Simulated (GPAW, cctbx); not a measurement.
# CoSi2 under hydrostatic strain (PBE): the 111 structure factor

Question: how do the X-ray and electron structure factors of 111 follow the lattice constant, and does the bonding part keep its size?

CoSi2 (Fm-3m, 12 atoms in the cube) is run at 7 fixed lattice constants; settings at the smallest: PBE, 600 eV, 10×10×10 k-points, Fermi–Dirac width 0.1 eV. All densities: GPAW, PBE, all-electron density rebuilt from PAW, static atoms, no spin–orbit coupling; “free” means superposed spherical PBE atoms. F and V are absolute values.

| a (Å) | d (Å) | F free (e) | F crystal (e) | ΔF (e) | V free (V) | V crystal (V) | Δρ at the bond midpoint (e/Å³) |
| --- | --- | --- | --- | --- | --- | --- | --- |
| 5.1456 | 2.9708 | 88.75 | 90.18 | +1.43 | 5.717 | 5.291 | +0.09 |
| 5.2260 | 3.0172 | 89.14 | 90.56 | +1.42 | 5.515 | 5.100 | +0.09 |
| 5.2957 | 3.0575 | 89.47 | 90.87 | +1.41 | 5.347 | 4.941 | +0.09 |
| 5.3600 | 3.0946 | 89.76 | 91.16 | +1.39 | 5.198 | 4.801 | +0.08 |
| 5.4297 | 3.1348 | 90.08 | 91.46 | +1.38 | 5.043 | 4.655 | +0.08 |
| 5.5744 | 3.2184 | 90.71 | 92.05 | +1.34 | 4.740 | 4.371 | +0.07 |

**Problem.** Fit |V(111)| of the crystal against a and predict it at a = 5.4994 Å.

Take x = a − 5.4. Least squares by hand for |V| = A + B·x, n = 6: Σx = -0.36860, Σy = 29.1590, Σx² = 0.138771, Σxy = -2.0403. B = (nΣxy − ΣxΣy)/(nΣx² − (Σx)²) = -2.1436, A = (Σy − BΣx)/n = 4.7281. Residuals: +0.018, -0.001, -0.011, -0.013, -0.009, +0.017 V.

At x = 0.0994 the line gives 4.515 V.

A parabola through the same points has an x² coefficient of +0.6549 (r.m.s. residual 0.000, against 0.013 for the line) and gives 4.515 V.

The withheld run gives 4.515 V: the line misses by 0.000 and the parabola by 0.000 V, on a range of 0.920 V across the series. The line's close hit is chance: its residuals are curved and cross zero near this point. Its full row: a (Å) 5.4994, d (Å) 3.1751, F free (e) 90.39, F crystal (e) 91.75, ΔF (e) +1.36, V free (V) 4.894, V crystal (V) 4.515, Δρ at the bond midpoint (e/Å³) +0.07.

|V| falls by 0.115 V, or 2.4 %, for each per cent of expansion. The bonding part ΔF goes from +1.43 e at the smallest cell to +1.34 e at the largest, so it shrinks as the cell expands. In V it is worth -7.5 to -7.8 %.

Wall times in the study that this comes from, which may hold more runs than are used here (CoSi2), all on 1 thread of Intel Xeon at 2.80GHz (Skylake/Cascade Lake), shared host:

| program | run | level | atoms | k-mesh | cutoff | runs | wall time |
| --- | --- | --- | --- | --- | --- | --- | --- |
| GPAW | SCF and density | PBE | 3 | 10×10×10 | 600 eV | 4 | 42 to 49 s each |
| cctbx | structure factors | – | – | – | – | 7 | 0.7 to 0.98 s each |
| GPAW | SCF and density | PBE | 3 | 9×9×9 | 600 eV | 3 | 32 to 47 s each |

Each time is that of one step. Some steps read the files of earlier runs, which need not all be listed here.
